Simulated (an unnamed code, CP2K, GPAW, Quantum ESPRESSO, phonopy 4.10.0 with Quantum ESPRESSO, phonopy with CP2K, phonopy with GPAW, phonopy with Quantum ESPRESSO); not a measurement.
**LiBeI3 (Pm-3m): modes at Γ in several programs**

Aim: the zone-centre modes of LiBeI3 (Pm-3m) from the forces on displaced atoms, in more than one program.

Method: DFT LDA, scalar-relativistic, plane waves, PseudoDojo norm-conserving pseudopotentials (first level), in Quantum ESPRESSO 7.5.

The structure was built from a prototype and need not be the compound's stable phase.

### 1. Set-up

It takes space group Pm-3m (No. 221, cubic). Conventional cell: a = 5.194 Å, b = 5.194 Å, c = 5.194 Å, α = 90.00°, β = 90.00°, γ = 90.00°. Li has 12 I at 3.67 Å nearest. Nearest to Be lie 6 I at 2.60 Å. I has 2 Be at 2.60 Å nearest. Farther neighbours and most contacts between anions are not listed.

### 2. A first look

A cheap run with smearing and empty bands tells whether the crystal has a gap, which sets the smearing width and the k meshes later on.

This step: DFT LDA, scalar-relativistic, plane waves, PAW; PAW set soft_1 (unnamed code).

input.yaml

```yaml
crystal:
  lattice:
    - [5.194, 0.0, 0.0]
    - [0.0, 5.194, 0.0]
    - [0.0, 0.0, 5.194]
  atoms:
    - { symbol: Li, position: [0.0, 0.0, 0.0] }
    - { symbol: Be, position: [0.5, 0.5, 0.5] }
    - { symbol: I, position: [0.5, 0.5, 0.0] }
    - { symbol: I, position: [0.5, 0.0, 0.5] }
    - { symbol: I, position: [0.0, 0.5, 0.5] }
kpoints:
  mp_grid: { grid: [4, 4, 4] }
hamiltonian:
  xc: lda
  pseudopotentials: { kind: paw, paw: { folder: soft_1 }, xc_functional: pbe }
scf:
  occupations: { method: gaussian, width: 0.1 }
output:
  forces: true
  stress: true
  eigenvalues: true
```

Started as:

```
$ dft run input.yaml --threads 4 --pin off --max-ram 9216MiB --backend cpu --events-out ev --progress --plain --runs-dir out
```

Numbers of over 12 decimals in the logs are rounded to 6 here.

What it wrote:

```text
Engine: dft, aarch64-unknown-linux-gnu
Pseudopotentials: kind: paw
Pseudopotential: Li, paw, valence charge 3, recommended cutoff 420 eV (normal), soft_1/Li.paw
Pseudopotential: Be, paw, valence charge 2, recommended cutoff 420 eV (normal), soft_1/Be.paw
Pseudopotential: I, paw, valence charge 17, recommended cutoff 420 eV (normal), soft_1/I.paw
Functional definition: SPW92
  exchange = slater_x
  correlation = pw_c
Crystal: 5 atoms, lattice volume = 140.122 Å³
Basis set: ecut = 420 eV, 2777 PW (Γ)
Bands: 34, of which v1, the nominal top of the filled ones, is band 28 counted from 1 (27 counted from 0)
Symmetry: 48 space group operations
Space group: Pm-3m (ITA 221), of the structure as read, at distance tolerance 5.2e-5 Å
k-points: 10 of 64
Non-local potential: Li, projectors of the file, l = 0: 3, l = 1: 2, l = 2: 1
Non-local potential: Be, projectors of the file, l = 0: 2, l = 1: 2, l = 2: 1
[...]
--- Forces (eV/Å), atoms counted from 1 ---
  atom   1  Li    -0.00000000     0.00000000     0.00000000
  atom   2  Be     0.00000000     0.00000000     0.00000000
  atom   3  I      0.00000000    -0.00000000     0.00000000
  atom   4  I      0.00000000    -0.00000000    -0.00000000
  atom   5  I      0.00000000    -0.00000000     0.00000000
  max |Σ_I F_I| component: 4.15e-29 eV/Å
--- Stress (GPa, compression-positive) ---
        1.701432       0.000000       0.000000
        0.000000       1.701432       0.000000
       -0.000000       0.000000       1.701432
  P = ⅓ Tr σ = 1.7014 GPa (17.014 kbar)
--- Band table (eV; the first three rows and the last of 10) ---
  k-point 0: bands = [... 24 lower, 4.8623, 5.2825, 5.2825, 5.2825, 5.7647, 8.6149, 11.2216, 11.2216, ... 1 higher]
  k-point 1: bands = [... 24 lower, 4.4480, 4.5854, 5.1731, 5.1731, 6.6652, 9.5200, 10.9142, 11.4491, ... 1 higher]
  k-point 2: bands = [... 24 lower, 3.9277, 4.3449, 5.1931, 5.1931, 8.6475, 8.7904, 10.4019, 11.3923, ... 1 higher]
  k-point 9: bands = [... 24 lower, 5.3271, 6.3696, 6.3696, 6.3696, 7.8407, 8.9154, 8.9154, 8.9154, ... 1 higher]
[key lines of the parts left out:]
SCF converged after 7 iterations
Free energy (F): -22359.349337 eV
Fermi energy:    6.451364 eV
```

Elapsed: 1.4 s, on 4 threads of Arm Neoverse V1, shared host; peak memory 0.39 GiB.

Numbers from this step:

```
pressure          : 1.701 GPa
volume per atom   : 28.02 Å³
gap on the k-mesh : 0 eV
```

No gap opens on this mesh, so smearing is kept; the start stands at 1.7 GPa.

### 3. The level's own cell, Quantum ESPRESSO LDA

A level has its own equilibrium cell, which is sought here; levels that aren't relaxed below take the first one's cell. Plane waves with PseudoDojo NC potentials: the basis doesn't move with the atoms and converges with the cutoff.

This step: DFT LDA, scalar-relativistic, plane waves, PseudoDojo norm-conserving pseudopotentials (Quantum ESPRESSO 7.5).

relax.py

```python
import os
import numpy as np
from ase.io import read, write
from ase.calculators.espresso import Espresso, EspressoProfile
from ase.constraints import FixSymmetry
from ase.optimize import BFGS
from ase.filters import FrechetCellFilter

def calculator(label):
    return Espresso(profile=EspressoProfile(command='mpirun -n 4 pw.x -nk 4', pseudo_dir=os.path.abspath('pseudo')), directory=label,
                    pseudopotentials={'Li': 'Li.upf', 'Be': 'Be.upf', 'I': 'I.upf'}, kpts=(8, 8, 8),
                    input_data=dict(ecutwfc=92.0, ecutrho=368.0, occupations='smearing', smearing='fd', degauss=0.00735, conv_thr=1e-10,
                                    mixing_beta=0.7, electron_maxstep=200, tprnfor=True, tstress=True))

atoms = read('POSCAR')
atoms.set_constraint(FixSymmetry(atoms, symprec=1e-3))
atoms.calc = calculator('relax')
opt = BFGS(FrechetCellFilter(atoms), trajectory='relax.traj')
if not opt.run(fmax=0.002, steps=80):
    raise RuntimeError('relaxation not converged')
print('cell', atoms.cell.cellpar().round(4), 'volume per atom', round(atoms.get_volume() / len(atoms), 4))
```

POSCAR

```
Li Be I 
 1.0000000000000000
     5.1940000000000000    0.0000000000000000    0.0000000000000000
     0.0000000000000000    5.1940000000000000    0.0000000000000000
     0.0000000000000000    0.0000000000000000    5.1940000000000000
 Li  Be  I  
   1   1   3
Direct
  0.0000000000000000  0.0000000000000000  0.0000000000000000
  0.5000000000000000  0.5000000000000000  0.5000000000000000
  0.5000000000000000  0.5000000000000000  0.0000000000000000
  0.5000000000000000  0.0000000000000000  0.5000000000000000
  0.0000000000000000  0.5000000000000000  0.5000000000000000
```

Started as:

```
$ python relax.py
```

What it wrote:

```text
[clock times left out]
Step          Energy          fmax
BFGS:    0    -1634.096123        0.284068
BFGS:    1    -1634.099501        0.269001
BFGS:    2    -1634.129914        0.013200
BFGS:    3    -1634.130000        0.000648
cell [ 5.278  5.278  5.278 90.    90.    90.   ] volume per atom 29.4067
```

Step by step:

| step | energy less that of the first step (eV) | volume (Å³) |
| --- | --- | --- |
| 1 | 0.0000 | 140.12 |
| 2 | -0.0034 | 140.46 |
| 3 | -0.0338 | 146.70 |
| 4 | -0.0339 | 147.03 |

| conventional cell, symmetrised | before | after | change |
| --- | --- | --- | --- |
| a (Å) | 5.194 | 5.278 | +1.6 % |
| b (Å) | 5.194 | 5.278 | +1.6 % |
| c (Å) | 5.194 | 5.278 | +1.6 % |
| volume (Å³/atom) | 28.02 | 29.41 | +4.9 % |

The relaxed structure:

```cif
data_structure
_symmetry_space_group_name_H-M 'P 1'
_symmetry_Int_Tables_number 1
_cell_length_a 5.2780
_cell_length_b 5.2780
_cell_length_c 5.2780
_cell_angle_alpha 90.000
_cell_angle_beta 90.000
_cell_angle_gamma 90.000
_cell_volume 147.03
loop_
_atom_site_label
_atom_site_type_symbol
_atom_site_fract_x
_atom_site_fract_y
_atom_site_fract_z
_atom_site_occupancy
Li1 Li 0.00000 0.00000 0.00000 1
Be2 Be 0.50000 0.50000 0.50000 1
I3 I 0.50000 0.50000 0.00000 1
I4 I 0.50000 0.00000 0.50000 1
I5 I 0.00000 0.50000 0.50000 1
```

Numbers from this step:

```
volume per atom : 29.41 Å³
```

The cutoff is raised for this step, since the stress converges more slowly than the forces and a low one would shrink the cell.

### 4. Forces on displaced atoms, Quantum ESPRESSO LDA (own cell)

At the zone centre all cells move alike, so single atoms of the unit cell are moved, by 0.02 Å along the few directions that symmetry leaves unlike.

forces.py

```python
import os
import numpy as np
from ase.io import read, write
from ase.calculators.espresso import Espresso, EspressoProfile
from glob import glob

def calculator(label):
    return Espresso(profile=EspressoProfile(command='mpirun -n 4 pw.x -nk 4', pseudo_dir=os.path.abspath('pseudo')), directory=label,
                    pseudopotentials={'Li': 'Li.upf', 'Be': 'Be.upf', 'I': 'I.upf'}, kpts=(8, 8, 8),
                    input_data=dict(ecutwfc=76.0, ecutrho=304.0, occupations='smearing', smearing='fd', degauss=0.00735, conv_thr=1e-10,
                                    mixing_beta=0.7, electron_maxstep=200, tprnfor=True, tstress=False))

forces = []
for name in sorted(glob('POSCAR-*')):
    atoms = read(name, format='vasp')
    atoms.calc = calculator(name.replace('POSCAR', 'disp'))
    forces.append(atoms.get_forces())
    print(name, 'energy', round(atoms.get_potential_energy(), 6), 'eV  largest force', round(float(abs(forces[-1]).max()), 5), 'eV/A', flush=True)
np.save('forces.npy', np.array(forces))
```

POSCAR

```
Li Be I 
 1.0000000000000000
     5.2780333999999982    0.0000000000000000    0.0000000000000000
     0.0000000000000000    5.2780333999999982    0.0000000000000000
     0.0000000000000000    0.0000000000000000    5.2780333999999982
 Li  Be  I  
   1   1   3
Direct
  0.0000000000000000  0.0000000000000000  0.0000000000000000
  0.5000000000000000  0.5000000000000000  0.5000000000000000
  0.5000000000000000  0.5000000000000000  0.0000000000000000
  0.5000000000000000  0.0000000000000000  0.5000000000000000
  0.0000000000000000  0.5000000000000000  0.5000000000000000
```

displace.py

```python
import phonopy
from phonopy.interface.calculator import read_crystal_structure, write_supercells_with_displacements

cell, info = read_crystal_structure('POSCAR', interface_mode='vasp')
ph = phonopy.Phonopy(cell, supercell_matrix=[1, 1, 1], primitive_matrix='P')
ph.generate_displacements(distance=0.02)
write_supercells_with_displacements('vasp', ph.supercell, ph.supercells_with_displacements)
ph.save('phonopy_disp.yaml')
print(len(ph.supercells_with_displacements), 'displaced supercells of', len(ph.supercell), 'atoms')
```

Started as:

```
$ python displace.py
$ python forces.py
```

What it wrote:

```text
POSCAR-001 energy -1634.122904 eV  largest force 0.01503 eV/A
POSCAR-002 energy -1634.123124 eV  largest force 0.03691 eV/A
POSCAR-003 energy -1634.122492 eV  largest force 0.03442 eV/A
```

The largest force components lie between 0.015 and 0.037 eV/Å.

### 5. Force constants by phonopy, Quantum ESPRESSO LDA (own cell)

Forces over shifts give the constants, symmetry fills in the rest, and the drift of the forces is removed so that the acoustic modes vanish at Γ.

phonons.py

```python
import numpy as np
import phonopy

ph = phonopy.load('phonopy_disp.yaml', produce_fc=False, is_nac=False)
f = np.load('forces.npy')
ph.forces = f - f.mean(axis=1, keepdims=True)
ph.produce_force_constants()
ph.symmetrize_force_constants()
ph.run_qpoints([[0, 0, 0]])
print('THz', np.round(ph.qpoints.frequencies[0], 3))
ph.set_irreps([0, 0, 0], degeneracy_tolerance=0.05)
ph.show_irreps()
```

Started as:

```
$ python phonons.py
```

What it wrote:

```text
THz [-7.189 -7.189 -7.189 -5.205 -5.205 -5.205 -0.79  -0.79  -0.79  -0.
  0.     0.     2.88   2.88   2.88 ]

-------------------------------
  Irreducible representations
-------------------------------
q-point: [0. 0. 0.]
Point group: m-3m
Point group at q-point: m-3m

Original rotation matrices:

     1         2         3         4         5         6
 --------  --------  --------  --------  --------  --------
  1  0  0  -1  0  0   0 -1  0   0  1  0  -1  0  0   1  0  0
  0  1  0   0 -1  0   1  0  0  -1  0  0   0 -1  0   0  1  0
  0  0  1   0  0 -1   0  0  1   0  0 -1   0  0  1   0  0 -1

     7         8         9        10        11        12
 --------  --------  --------  --------  --------  --------
  0  1  0   0 -1  0   1  0  0  -1  0  0   0 -1  0   0  1  0
 -1  0  0   1  0  0   0 -1  0   0  1  0  -1  0  0   1  0  0
  0  0  1   0  0 -1   0  0 -1   0  0  1   0  0 -1   0  0  1

    13        14        15        16        17        18
 --------  --------  --------  --------  --------  --------
 -1  0  0   1  0  0   0  1  0   0 -1  0   0  0  1   0  0 -1
  0  1  0   0 -1  0   1  0  0  -1  0  0   1  0  0  -1  0  0
  0  0 -1   0  0  1   0  0 -1   0  0  1   0  1  0   0 -1  0

    19        20        21        22        23        24
 --------  --------  --------  --------  --------  --------
  0  0  1   0  0 -1   0  0  1   0  0 -1   0  0  1   0  0 -1
  0 -1  0   0  1  0  -1  0  0   1  0  0   0  1  0   0 -1  0
  1  0  0  -1  0  0   0 -1  0   0  1  0  -1  0  0   1  0  0

    25        26        27        28        29        30
 --------  --------  --------  --------  --------  --------
  0  0 -1   0  0  1   0  0 -1   0  0  1   0  0 -1   0  0  1
  1  0  0  -1  0  0   0 -1  0   0  1  0  -1  0  0   1  0  0
  0 -1  0   0  1  0  -1  0  0   1  0  0   0  1  0   0 -1  0

    31        32        33        34        35        36
 --------  --------  --------  --------  --------  --------
  0  0 -1   0  0  1   0  1  0   0 -1  0   1  0  0  -1  0  0
[...]
37        38        39        40        41        42
 --------  --------  --------  --------  --------  --------
[...]
43        44        45        46        47        48
 --------  --------  --------  --------  --------  --------
[...]
Transformation matrix:

 1.000  0.000  0.000
 0.000  1.000  0.000
 0.000  0.000  1.000

Rotation matrices after transformation matrix:

     E         i        C4        S4       C4^2       sgh
 --------  --------  --------  --------  --------  --------
[...]
C4        S4       C4^2       sgh       C2        sgd
 --------  --------  --------  --------  --------  --------
[...]
C4^2       sgh       C2        sgd       C3        S6
 --------  --------  --------  --------  --------  --------
[...]
C2        sgd       C3        S6        C4        S4
 --------  --------  --------  --------  --------  --------
[...]
C3        S6        C2        sgd       C3        S6
 --------  --------  --------  --------  --------  --------
[...]
C4        S4        C3        S6        C4        S4
 --------  --------  --------  --------  --------  --------
[...]
0  1  0   0 -1  0   0  0  1   0  0 -1   0  0  1   0  0 -1
  1  0  0  -1  0  0   1  0  0  -1  0  0   0 -1  0   0  1  0

    C3        S6        C2        sgd       C3        S6
 --------  --------  --------  --------  --------  --------
  0 -1  0   0  1  0  -1  0  0   1  0  0   0 -1  0   0  1  0
  0  0  1   0  0 -1   0  0  1   0  0 -1   0  0 -1   0  0  1
 -1  0  0   1  0  0   0  1  0   0 -1  0   1  0  0  -1  0  0

    C2        sgd       C3        S6        C4        S4
 --------  --------  --------  --------  --------  --------
 -1  0  0   1  0  0   0  1  0   0 -1  0   1  0  0  -1  0  0
  0  0 -1   0  0  1   0  0 -1   0  0  1   0  0 -1   0  0  1
  0 -1  0   0  1  0  -1  0  0   1  0  0   0  1  0   0 -1  0

Character table:

  1 (  -7.189): T1u
    ( 3,   0.0) ( 3, 180.0) ( 1,   0.0) ( 1, 180.0) ( 1, 180.0) ( 1,   0.0)
    ( 1,   0.0) ( 1, 180.0) ( 1, 180.0) ( 1,   0.0) ( 1, 180.0) ( 1,   0.0)
    ( 1, 180.0) ( 1,   0.0) ( 1, 180.0) ( 1,   0.0) ( 0,   0.0) ( 0,   0.0)
    ( 1, 180.0) ( 1,   0.0) ( 0,   0.0) ( 0,   0.0) ( 1,   0.0) ( 1, 180.0)
    ( 0,   0.0) ( 0,   0.0) ( 1, 180.0) ( 1,   0.0) ( 0,   0.0) ( 0,   0.0)
    ( 1,   0.0) ( 1, 180.0) ( 0,   0.0) ( 0,   0.0) ( 1,   0.0) ( 1, 180.0)
    ( 0,   0.0) ( 0,   0.0) ( 1, 180.0) ( 1,   0.0) ( 0,   0.0) ( 0,   0.0)
    ( 1, 180.0) ( 1,   0.0) ( 0,   0.0) ( 0,   0.0) ( 1,   0.0) ( 1, 180.0)

  4 (  -5.205): T1u
    ( 3,   0.0) ( 3, 180.0) ( 1,   0.0) ( 1, 180.0) ( 1, 180.0) ( 1,   0.0)
    ( 1,   0.0) ( 1, 180.0) ( 1, 180.0) ( 1,   0.0) ( 1, 180.0) ( 1,   0.0)
    ( 1, 180.0) ( 1,   0.0) ( 1, 180.0) ( 1,   0.0) ( 0,   0.0) ( 0,   0.0)
    ( 1, 180.0) ( 1,   0.0) ( 0,   0.0) ( 0,   0.0) ( 1,   0.0) ( 1, 180.0)
    ( 0,   0.0) ( 0,   0.0) ( 1, 180.0) ( 1,   0.0) ( 0,   0.0) ( 0,   0.0)
    ( 1,   0.0) ( 1, 180.0) ( 0,   0.0) ( 0,   0.0) ( 1,   0.0) ( 1, 180.0)
    ( 0,   0.0) ( 0,   0.0) ( 1, 180.0) ( 1,   0.0) ( 0,   0.0) ( 0,   0.0)
    ( 1, 180.0) ( 1,   0.0) ( 0,   0.0) ( 0,   0.0) ( 1,   0.0) ( 1, 180.0)

  7 (  -0.790): T2u
[...]
10 (  -0.000): T1u
[...]
13 (   2.880): T1u
    ( 3,   0.0) ( 3, 180.0) ( 1,   0.0) ( 1, 180.0) ( 1, 180.0) ( 1,   0.0)
    ( 1,   0.0) ( 1, 180.0) ( 1, 180.0) ( 1,   0.0) ( 1, 180.0) ( 1,   0.0)
    ( 1, 180.0) ( 1,   0.0) ( 1, 180.0) ( 1,   0.0) ( 0,   0.0) ( 0,   0.0)
    ( 1, 180.0) ( 1,   0.0) ( 0,   0.0) ( 0,   0.0) ( 1,   0.0) ( 1, 180.0)
    ( 0,   0.0) ( 0,   0.0) ( 1, 180.0) ( 1,   0.0) ( 0,   0.0) ( 0,   0.0)
    ( 1,   0.0) ( 1, 180.0) ( 0,   0.0) ( 0,   0.0) ( 1,   0.0) ( 1, 180.0)
    ( 0,   0.0) ( 0,   0.0) ( 1, 180.0) ( 1,   0.0) ( 0,   0.0) ( 0,   0.0)
    ( 1, 180.0) ( 1,   0.0) ( 0,   0.0) ( 0,   0.0) ( 1,   0.0) ( 1, 180.0)
```

Worked out from the results:

* highest optical zone-centre mode (no LO-TO term): 96.07 cm⁻¹
* lowest optical zone-centre mode: -239.8 cm⁻¹

No LO-TO term; unit eigenvectors of the mass-weighted matrix. The modes at Γ (shares of kinetic energy by element, %) (negative means imaginary):

| mode | frequency (cm⁻¹) | symmetry | Li % | Be % | I % |
| --- | --- | --- | --- | --- | --- |
| 1 | -239.8 | T1u | 1 | 96 | 3 |
| 2 | -239.8 | T1u | 1 | 96 | 3 |
| 3 | -239.8 | T1u | 1 | 96 | 3 |
| 4 | -173.6 | T1u | 96 | 1 | 3 |
| 5 | -173.6 | T1u | 96 | 1 | 3 |
| 6 | -173.6 | T1u | 96 | 1 | 3 |
| 7 | -26.3 | T2u | 0 | 0 | 100 |
| 8 | -26.3 | T2u | 0 | 0 | 100 |
| 9 | -26.3 | T2u | 0 | 0 | 100 |
| 10 | 0.0 | T1u | 2 | 2 | 96 |
| 11 | 0.0 | T1u | 2 | 2 | 96 |
| 12 | 0.0 | T1u | 2 | 2 | 96 |
| 13 | 96.1 | T1u | 1 | 0 | 99 |
| 14 | 96.1 | T1u | 1 | 0 | 99 |
| 15 | 96.1 | T1u | 1 | 0 | 99 |

Displacements in mode 2 (-239.8 cm⁻¹), the largest set to 1:
```
Li1  0.00  0.08  0.11
Be2  0.00  0.75  1.00
I3   0.00 -0.02 -0.03
I4   0.00 -0.03 -0.02
I5   0.00 -0.02 -0.02
```

Displacements in mode 9 (-26.3 cm⁻¹), the largest set to 1:
```
Li1  0.00  0.00  0.00
Be2  0.00  0.00  0.00
I3   0.06 -0.05  0.00
I4  -0.06  0.00 -1.00
I5   0.00  0.05  1.00
```

The lowest optical mode at Γ is imaginary, 240i cm⁻¹.

### 6. Displaced cells, GPAW LDA

Plane waves don't move with the atoms and converge with the cutoff; the PAW setups add fixed atomic parts.

This step: DFT LDA, scalar-relativistic, plane waves, GPAW PAW setups (GPAW 26.7.0).

forces.py

```python
import os
import numpy as np
from ase.io import read, write
from gpaw import GPAW, PW, FermiDirac
from glob import glob
from ase.parallel import parprint, world

def calculator(label):
    return GPAW(mode=PW(650), xc='LDA', kpts={'size': (8, 8, 8), 'gamma': True}, occupations=FermiDirac(0.1),
                convergence={'forces': 1e-4, 'density': 1e-7}, maxiter=200, txt=label + '.txt')

forces = []
for name in sorted(glob('POSCAR-*')):
    atoms = read(name, format='vasp')
    atoms.calc = calculator(name.replace('POSCAR', 'disp'))
    forces.append(atoms.get_forces())
    parprint(name, 'energy', round(atoms.get_potential_energy(), 6), 'eV  largest force', round(float(abs(forces[-1]).max()), 5), 'eV/A', flush=True)
if world.rank == 0:
    np.save('forces.npy', np.array(forces))
```

POSCAR is that of step 4.

displace.py is that of step 4.

Started as:

```
$ python displace.py
$ mpirun -n 4 gpaw python forces.py
```

What it wrote:

```text
POSCAR-001 energy -13.940448 eV  largest force 0.01494 eV/A
POSCAR-002 energy -13.940666 eV  largest force 0.03613 eV/A
POSCAR-003 energy -13.940041 eV  largest force 0.03575 eV/A
```

Numbers from this step:

```yaml
net_force_left_over_by_displaced_cell: 0, 0, 0 eV/Å
```

The largest force components lie between 0.015 and 0.036 eV/Å.

(Part 1 of 3 ends here.)

[Host names and launcher messages were left out of these logs when they were recorded.]

[Logs are printed without paths, hosts, clocks, repeated set-up lines and the standing remarks that a program may print on its own settings, such as how far it seeks lower states.]

[Hosts, paths, dates, database ids (printed as entryN), source tags and the programs' standing remarks are cut or masked in the printed files.]
